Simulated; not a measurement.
# C_i (6-fold void) (0) in a 54-atom cell of SiC (F-43m), part 2 of 2

One charge state (0) of a self-interstitial in SiC (F-43m), run in a cell of 54 host atoms with 1 C put in.

Plane-wave PAW DFT, r2SCAN; relaxation and single points of a defect supercell.

So far: The structure; Geometry, r2SCAN.

## 2. Geometry, r2SCAN (continued)

Level of this step: plane-wave PAW DFT, r2SCAN; relaxation of all atoms of a defect supercell; PAW set soft_1.

Step by step:

```
step  energy less that of the first step (eV)  largest force component (eV/Å)
   1                                   0.0000                          6.2137
   2                                  -2.3314                          3.4720
   3                                  -3.7729                          1.0651
   4                                  -3.9776                          3.0240
   5                                  -4.7810                          1.7066
   6                                  -5.2852                          1.8062
   7                                  -5.6997                          1.0634
   8                                  -5.8914                          0.4570
   9                                  -5.9122                          0.1230
  10                                  -5.9049                          0.1635
  11                                  -5.9198                          0.1142
  12                                  -5.9188                          0.1932
  13                                  -5.9204                          0.0570
  14                                  -5.9195                          0.0632
  15                                  -5.9210                          0.0176
```

Relaxation steps 10, 12, 14 were tried and not accepted.

The atoms that moved most (Å, from the sites as typed, ahead of the random displacement, the mean shift of all atoms taken out):

```
atom      dx      dy      dz  length
 C55   0.927  -0.525   0.473   1.166
 C12   0.649   0.055   0.062   0.654
Si11  -0.225  -0.084  -0.110   0.264
Si29  -0.216   0.083   0.048   0.236
Si17   0.164  -0.072   0.088   0.200
 Si7   0.160   0.095  -0.071   0.199
  C6  -0.092   0.014  -0.061   0.111
 C24  -0.088   0.063  -0.021   0.111
```

The largest force component ends at 0.0176 eV/Å, within the tolerance of 0.02 eV/Å. The energy fell by 5.92 eV, counted from the randomly displaced start.

Neighbours of C55 at the end:

```
atom  distance (Å)
 C12         1.362
Si11         1.750
Si29         1.774
 Si7         2.523
Si17         2.607
  C6         2.673
 C24         2.716
 C10         2.722
 C28         2.757
```

Among the bonds that opened: C12–Si11 1.89 to 2.64 Å.

Among the atoms that came to bonding distance: C12–C55 1.36 Å (from 1.81).

## 3. Levels and charges at this geometry

This run also reports how far each state near the gap is spread, and the spin density at the nuclei.

q0_M2.point/input.yaml reads:

```yaml
crystal:
  checkpoint: "../q0_M2.relax.run"
  host: checkpoint
basis:
  ecutwfc: 500
  xc_grid: 2
hamiltonian:
  xc: r2scan
  pseudopotentials: { kind: paw, paw: { folder: soft_1 } }
kpoints:
  mp_grid: { grid: [2, 2, 2], shift: [0.5, 0.5, 0.5] }
magnetization:
  spin_polarized: true
  initial_magnetization: 2
  spin_locking: { lock_magnetization: hard }
scf:
  occupations: { method: fixed }
  max_iter: 60
output:
  forces: true
  eigenvalues: true
  charged_corrections:
    epsilon: 7.06
    static_epsilon: 10.43
    defect_position: [0.208333, 0.208333, 0.708333]
  eigenstates: { localisation: true }
  populations: true
  efg: {}
  band_densities: [{ bands: [v1, v1] }, { bands: [c1, c1] }]
  write_density: true
  write_potential: true
  volumetric_format: npy
checkpoint:
  read: "../q0_M2.relax.run"
  write: "../q0_M2.point.run"
  compress: false
  write_wavefunctions: false
  write_every: 100000
```

Command:

```console
> dft run input.yaml --threads 4 --pin off --max-ram 7536MiB --backend cpu --events-out ev --progress --plain --runs-dir out
```

Numbers of over 12 decimals in the logs are rounded to 6 here.

Output:

```text
[...]
crystal.checkpoint: the structure is that of <dir>, a `relax` run, at its step 15: its result, under r2scan at a charge of 0 e; 55 atoms read, 0 with a starting moment; crystal.structure_sha256 for this input is
[...]
Crystal: 55 atoms, lattice volume = 558.142 Å³
Basis set: ecut = 500 eV, 14163 PW (Γ), exchange–correlation on 144×144×144 points (8 copies of the dense FFT grid, shifted against one another)
Bands: 166, of which v1, the nominal top of the filled ones, is band 110 counted from 1 (109 counted from 0)
Symmetry: 1 space group operations
[...]
k-points: 4 of 8 (time reversal used)
[...]
Stability of the state it starts from, as read at its close in the collinear treatment: not read, because the mixer in use, unlike msr1, does not test its closes by its own steps (another_mixer); its run was given moments
Starting moments: Σ|m| = 2 μB on 55 of 55 sites; this step starts from the density that it was given
[...]
SCF iter   1: F=—  HF=-24310.476417 eV  |F-HF|=—  |Δ(HF+E_count)|=         —  Δρ=9.05e-7 (↑9.05e-7 ↓8.95e-7)  dr2=1.30e-8  dr2_τ=8.27e-11  dr2_m=1.39e-11  M=2.000 μB ∫|m|=2.095 μB  β_m=1.20  ethr=1.86e-11  ⟨swp⟩=3.2  Hψ=3106  notcnv=0
[...]
SCF iter   2: F=-24310.476417 eV  HF=-24310.476417 eV  |F-HF|=5.08e-9  |Δ(HF+E_count)|=   4.04e-9  Δρ=6.82e-7 (↑6.76e-7 ↓6.82e-7)  dr2=7.06e-9  dr2_τ=4.48e-11  dr2_m=2.52e-12  M=2.000 μB ∫|m|=2.095 μB  ethr=5.89e-12  ⟨swp⟩=7.0  Hψ=6266  notcnv=0
SCF 1 converged in 2 iterations: F = -24310.476417 eV  dr2 = 7.06e-9
[...]
this state was not tested for a lower state beside it, because the mixer in use, unlike msr1, does not test its closes by its own steps (another_mixer; see scf.mixing.algorithm and scf.lower_state_search)
SCF converged after 2 iterations
Magnetization: 2.0000 μB (111.0000 up, 109.0000 down)
Absolute magnetization: 2.0952 μB (∫|ρ↑−ρ↓|, with the PAW one-centre terms)
[...]
Per-site moments (μB) at R_I (Å): [(0.000504744, 0.775971), (0.000778173, 0.778414), (0.000859085, 0.776896), [... 52 left out ...]
Free energy (F): -24310.476417 eV
[...]
Internal energy: -24310.476417 eV  (E = F + TS)
E sigma→0 (E₀):  -24310.476417 eV
Fermi energy:    11.300954 (↑ 11.300954, ↓ 9.346317) eV
[...]
--- Forces (eV/Å), atoms counted from 1 ---
  atom   1  Si     0.00212177     0.00704929    -0.00304675
  atom   2  C     -0.00109115    -0.00358457     0.00464194
  [... 3 atoms left out ...]
  atom   6  C     -0.00264258     0.00185372    -0.01018440
  [... 4 atoms left out ...]
  atom  11  Si    -0.00842695    -0.01300720    -0.01122832
  atom  12  C      0.00359316     0.01745945    -0.00871026
  [... 6 atoms left out ...]
  atom  19  Si    -0.00212152    -0.00093207     0.00275914
  [... 3 atoms left out ...]
  atom  23  Si    -0.00236279     0.00742304     0.00050032
  atom  24  C      0.00259392     0.00312920     0.00288152
  [... 4 atoms left out ...]
  atom  29  Si     0.00435914     0.00606067    -0.00095000
  [... 25 atoms left out ...]
  atom  55  C     -0.00354272     0.00809270     0.01280951
  max |Σ_I F_I| component: 7.44e-3 eV/Å
--- PAW observables at the nuclei: V_zz in 10²¹ V/m², potentials from the cell's mean, atoms counted from 1 ---
  atom   1  Si V_zz =    -0.242602   η = 0.8504   by run symmetry: allowed
            electrostatic potential = -1361.573222 V   contact ρ = 12850.768650 e/Å³   contact ρ_s (e/Å³): all electrons +0.045375, valence +0.045086
  atom   2  C  V_zz =    +0.235367   η = 0.8500   by run symmetry: allowed
[...]
atom   6  C  V_zz =    -1.179788   η = 0.3688   by run symmetry: allowed
[...]
atom  11  Si V_zz =    +2.117639   η = 0.2961   by run symmetry: allowed
[...]
atom  12  C  V_zz =    +2.568365   η = 0.2680   by run symmetry: allowed
[...]
atom  19  Si V_zz =    -0.231768   η = 0.6265   by run symmetry: allowed
[...]
atom  23  Si V_zz =    +0.333636   η = 0.7938   by run symmetry: allowed
[...]
atom  24  C  V_zz =    -1.003991   η = 0.3212   by run symmetry: allowed
[...]
atom  29  Si V_zz =    +2.894447   η = 0.0571   by run symmetry: allowed
[...]
atom  55  C  V_zz =    +2.066908   η = 0.4342   by run symmetry: allowed
[...]
--- Band table (eV; the first three rows and the last of 8) ---
[...]
[... further k-points left out ...]
--- Löwdin populations: 55 sites ---
  site symbol       q [e]    m [muB]
     0     Si      2.9425     0.0014
     1      C      4.9666     0.0015
  [... 3 atoms left out ...]
     5      C      4.9780     0.0354
  [... 4 atoms left out ...]
    10     Si      2.9062     0.0225
    11      C      4.5508     0.7156
  [... 6 atoms left out ...]
    18     Si      2.9428     0.0033
  [... 3 atoms left out ...]
    22     Si      2.9329     0.0028
    23      C      4.9781     0.0321
  [... 4 atoms left out ...]
    28     Si      2.8913     0.0001
  [... 25 atoms left out ...]
    54      C      4.5623     0.7495
  spilling = 0.010463 (of n_electrons = 220.000000)
--- Band densities, each state counted as filled ---
  window                                       electrons  max residual (eV)  cut levels
  bands: [v1, v1]                    1.000000 + 1.000000             1.7e-5           0
  bands: [c1, c1]                    1.000000 + 1.000000             2.8e-5           0
```

Run time: 53 s. Hardware: 4 threads of Intel Xeon Platinum 8259CL at 2.50GHz (Skylake/Cascade Lake), shared host; peak memory 2.8 GiB.

States next to the filling edge at the first k-point, on the run's own zero (eigenstates.tsv). The participation number counts the atoms that a state is spread over, of 55; bands count from 0.

```
spin  band  energy (eV)  occupation  participation  largest share on  share
down   103        8.647        1.00           38.6               C24   0.04
down   104        8.778        1.00           41.2               C38   0.04
down   105        8.812        1.00           42.5                C4   0.04
down   106        8.880        1.00           30.3                C6   0.08
down   107        9.329        1.00           40.2               C30   0.04
down   108        9.346        1.00           40.9               C24   0.03
down   109       12.088        0.00           42.3               C12   0.06
down   110       12.269        0.00           27.7               C55   0.13
down   111       12.332        0.00           31.5               C12   0.12
down   112       12.622        0.00           17.1               C55   0.21
down   113       12.650        0.00           24.4               C12   0.16
  up   105        8.731        1.00           42.1               C52   0.04
  up   106        8.809        1.00           42.4               C32   0.04
  up   107        9.292        1.00           39.1               C50   0.04
  up   108        9.313        1.00           40.1               C14   0.04
  up   109       10.790        1.00            4.9               C12   0.41
  up   110       10.867        1.00            5.1               C55   0.41
  up   111       12.117        0.00           48.6              Si11   0.04
  up   112       12.398        0.00           49.5              Si33   0.03
  up   113       12.470        0.00           48.8               Si3   0.03
  up   114       12.945        0.00           51.0              Si21   0.03
  up   115       13.215        0.00           47.2              Si47   0.04
```

Under r2SCAN at the first k-point of a 2×2×2 shifted mesh, the highest filled state is spin up, spread over 5 of 55 atoms, and the lowest empty one, 1.22 eV above it, is spin down, spread over 42 of 55 atoms.

Löwdin populations of the atoms near the centre, and their excess over far atoms of the same element, which can also hold differences between inequivalent host sites (the log counts sites from 0):

```
atom  distance from the centre (Å)  electrons  excess
 C55                          1.17      4.562  -0.412
Si29                          1.83      2.891  -0.055
Si11                          1.86      2.906  -0.040
Si23                          1.87      2.933  -0.013
  C6                          1.88      4.978   0.004
 C24                          1.89      4.978   0.004
 C12                          2.42      4.551  -0.423
  C2                          2.81      4.967  -0.008
```

The largest moments in the atoms' spheres: C55 0.25, C12 0.24, C10 0.03, C8 0.03, C6 0.03, C18 0.03 μB.

Isotropic hyperfine couplings from the contact spin densities (Fermi contact term with core polarisation, no dipolar part), the largest:

```
atom  isotope  distance from the centre (Å)  contact spin density (e/Å³)  A (MHz)
Si17     29Si                          3.77                        0.783    -51.6
Si11     29Si                          1.86                        0.724    -47.7
 Si7     29Si                          3.02                        0.661    -43.5
 C55      13C                          1.17                        0.520     43.3
 C12      13C                          2.42                        0.507     42.2
Si29     29Si                          1.83                        0.599    -39.4
 C10      13C                          2.88                        0.193     16.0
 C54      13C                          4.68                        0.189     15.7
 C44      13C                          4.22                        0.177     14.7
 C24      13C                          1.89                        0.173     14.4
```

Spin density in the ab plane at fractional z = 0.708, through the centre, with atoms of Si and C within 0.45 Å of it.

Values in e/Å³, 13 rows by 16 columns, each cell a mean:
```
 0.01  0.01  0.01  0.00  0.00  0.00  0.00  0.00  0.00  0.01  0.01  0.00  0.00  0.00  0.00  0.00
 0.01  0.01  0.00  0.00  0.00  0.00  0.00  0.00  0.00  0.00  0.01  0.01  0.00  0.00  0.00  0.00
 0.01  0.01  0.01  0.00  0.00  0.00  0.00  0.00  0.00  0.00  0.00  0.01  0.01  0.01  0.00  0.00
 0.01  0.02  0.01  0.00  0.00  0.00  0.00  0.00  0.00  0.00  0.00  0.00  0.02  0.02  0.00  0.00
 0.03  0.01  0.00  0.00  0.00  0.00  0.00  0.00  0.00  0.00  0.00  0.00  0.00  0.00  0.00  0.03
 0.06  0.07  0.04  0.01  0.00  0.00  0.00  0.00  0.00  0.00  0.00  0.00  0.00  0.00  0.01  0.05
 0.03  0.02  0.05  0.02  0.00  0.00  0.00  0.00  0.00  0.00  0.00  0.00  0.00  0.00  0.00  0.01
 0.01  0.09  0.07  0.00 -0.01  0.00  0.00  0.00  0.00  0.00  0.00  0.00  0.00  0.00  0.00  0.00
 0.04  0.14  0.27  0.11  0.02  0.00  0.00  0.00  0.00  0.00  0.00  0.00  0.00  0.00  0.00  0.01
 0.01  0.05  0.11  0.10  0.05  0.01  0.00  0.00  0.00  0.00  0.00  0.00  0.00  0.00  0.00  0.00
 0.01  0.01  0.00  0.01  0.01  0.00  0.01  0.01  0.00  0.00  0.00  0.00  0.00  0.00  0.00  0.00
 0.00  0.02  0.01  0.00  0.00  0.00  0.02  0.01  0.00  0.00  0.00  0.00  0.00  0.00  0.00  0.00
 0.01  0.01  0.01  0.00  0.00  0.00  0.00  0.00  0.01  0.01  0.00  0.00  0.00  0.00  0.00  0.00
```
Columns run along a (9.2 Å), rows up along b (9.2 Å). Atoms in or near the plane, at fractional coordinates: Si at (0.00, 0.00), C at (0.09, 0.07), Si at (0.00, 0.31), Si at (0.99, 0.69), C at (0.09, 0.75), Si at (0.34, 0.99), C at (0.43, 0.07), Si at (0.36, 0.31), C at (0.42, 0.41), Si at (0.33, 0.66), C at (0.42, 0.74), Si at (0.67, 0.00), C at (0.75, 0.08), Si at (0.67, 0.33) and more.

Valence density in the ab plane at fractional z = 0.708, through the centre, with atoms of Si and C within 0.45 Å of it. It is the smooth field of the valence electrons, not physical close to the nuclei.

Ten even steps from '0' (0.1 e/Å³) to '9' (1.8 e/Å³), each cell a mean:
```
01222221001222221011211210
22110001111100011111100011
34310001233200001343100001
46631000245420001366310001
47873100248742001378742112
47886311248984211368974212
25676421246886421247775311
12333321023444321123443210
12111111001221221011111111
33200001111100011111100012
45310001233100001233100001
35420000245410001255310000
25641000258742001268731000
25884101248974211358973100
26998421246886421247885311
25999742124554320124454321
13688742102221210012222210
11233332111110011111100111
33211111233210001233100002
45420000135420001355310001
47852000147752001368731001
47985211247985211368974212
36887421136887421247875311
13555431024555421124444310
```
Columns run along a (9.2 Å), rows up along b (9.2 Å). Atoms in or near the plane, at fractional coordinates: Si at (0.00, 0.00), C at (0.09, 0.07), Si at (0.00, 0.31), Si at (0.99, 0.69), C at (0.09, 0.75), Si at (0.34, 0.99), C at (0.43, 0.07), Si at (0.36, 0.31), C at (0.42, 0.41), Si at (0.33, 0.66), C at (0.42, 0.74), Si at (0.67, 0.00), C at (0.75, 0.08), Si at (0.67, 0.33) and more.

Electrostatic potential energy in the ab plane at fractional z = 0.708, through the centre, with atoms of Si and C within 0.45 Å of it. With pseudopotentials it is smooth inside the atoms' cores, unlike the true potential.

Values in eV, 13 rows by 16 columns, each cell a mean:
```
-22  -6  10   8 -13 -21 -16   7  10  -3 -20 -22   1  10   4 -18
 -4   0  10  12   9  -1  -3   7  12  11   3  -5   4  10  10   6
 -2 -26  -5   9   8   5 -19 -11   8   9   7 -16 -21   4   2   3
-12 -12 -13  -1 -16 -10 -11 -23  -2 -11 -14  -7 -19  -5 -14 -21
-22  -1   9   5 -20 -21 -12   6   8 -11 -21 -20   3   9   0 -19
 -3   3  11  12   4 -11  -8   7  12   8  -6 -12   3  11  12   6
  6  -1   9  12  11   5 -11   1  11  10   9  -6  -7   9  12  12
  5 -19 -13   6   3   2 -20 -27   1  -5  -5  -8 -31  -9   5   3
-13 -17 -33 -10 -15 -22  -9   0   4 -17 -21 -15   0   2  -7 -23
-22  -2   1   4   0 -20 -20   3  10   2 -16 -19   2  10   4 -17
 -1   1  10  12  11   5  -3   5  11  11   8  -2   2  11  11   8
 -3 -29 -10   7   3   5 -19 -23   3   3   4 -13 -30  -2   5   2
-14 -10 -11  -1 -21 -17  -7 -14  -2 -16 -20  -9  -9  -3  -8 -22
```
Columns run along a (9.2 Å; values clipped at the 3rd and 97th percentile), rows up along b (9.2 Å). Atoms in or near the plane, at fractional coordinates: Si at (0.00, 0.00), C at (0.09, 0.07), Si at (0.00, 0.31), Si at (0.99, 0.69), C at (0.09, 0.75), Si at (0.34, 0.99), C at (0.43, 0.07), Si at (0.36, 0.31), C at (0.42, 0.41), Si at (0.33, 0.66), C at (0.42, 0.74), Si at (0.67, 0.00), C at (0.75, 0.08), Si at (0.67, 0.33) and more.

## 4. Summary of results

```yaml
charge: 0
total_moment: 2.00 μB, locked in the input
energy_over_the_lowest_state_of_this_charge_uncorrected: 0.04 eV
energy_gained_in_the_first_finished_relaxation_of_this_state_as_set_up: 5.92 eV, from the start as set up
largest_displacement_from_the_places_given_at_the_start: 1.17 Å
neighbours_of_c55: C 1.36, Si 1.75, Si 1.77, Si 2.52, Si 2.61, C 2.67, C 2.72, C 2.72 Å
highest_filled_state_at_the_first_k_point: spin up, spread over 5 of 55 atoms
lowest_empty_state_at_the_first_k_point: 1.22 eV above it, spin down, spread over 42 of 55 atoms
largest_contact_hyperfine_coupling: -52 MHz (29Si, Si17)
```

In words: At charge 0 the cell relaxes by 5.92 eV from its start (a figure that depends in part on that start) in its first finished relaxation; after the last one (r2SCAN) atoms stand up to 1.17 Å from the places given at the start; at the first k-point the highest filled state is spread over 5 of 55 atoms and the lowest empty one lies 1.22 eV above it. Another run of this charge, with another spin or start, lies 0.04 eV lower under r2SCAN at a 2×2×2 shifted mesh, a margin that sampling or further relaxation can turn. The energy fell by 5.921 eV from the randomly displaced start; against the sites as typed, C55 ends farthest off, by 1.17 Å, once the mean shift is taken out. C55 ends 1.17 Å from where it was put, so the defect's name tells the start alone. Limits: r2SCAN makes the gap too small and tends to spread out bound carriers.

[Logs are printed without paths, hosts, clocks, repeated set-up lines and the standing remarks that a program may print on its own settings, such as how far it seeks lower states.]

[Hosts, paths, dates, database ids (printed as entryN), source tags and the programs' standing remarks are cut or masked in the printed files.]

[A defect's name tells the site on which it was built; relaxed atoms can leave that site.]

[For some hosts the program warned that the k-mesh of the response run may be too coarse for force constants and the static dielectric constant; such warnings are not shown here.]
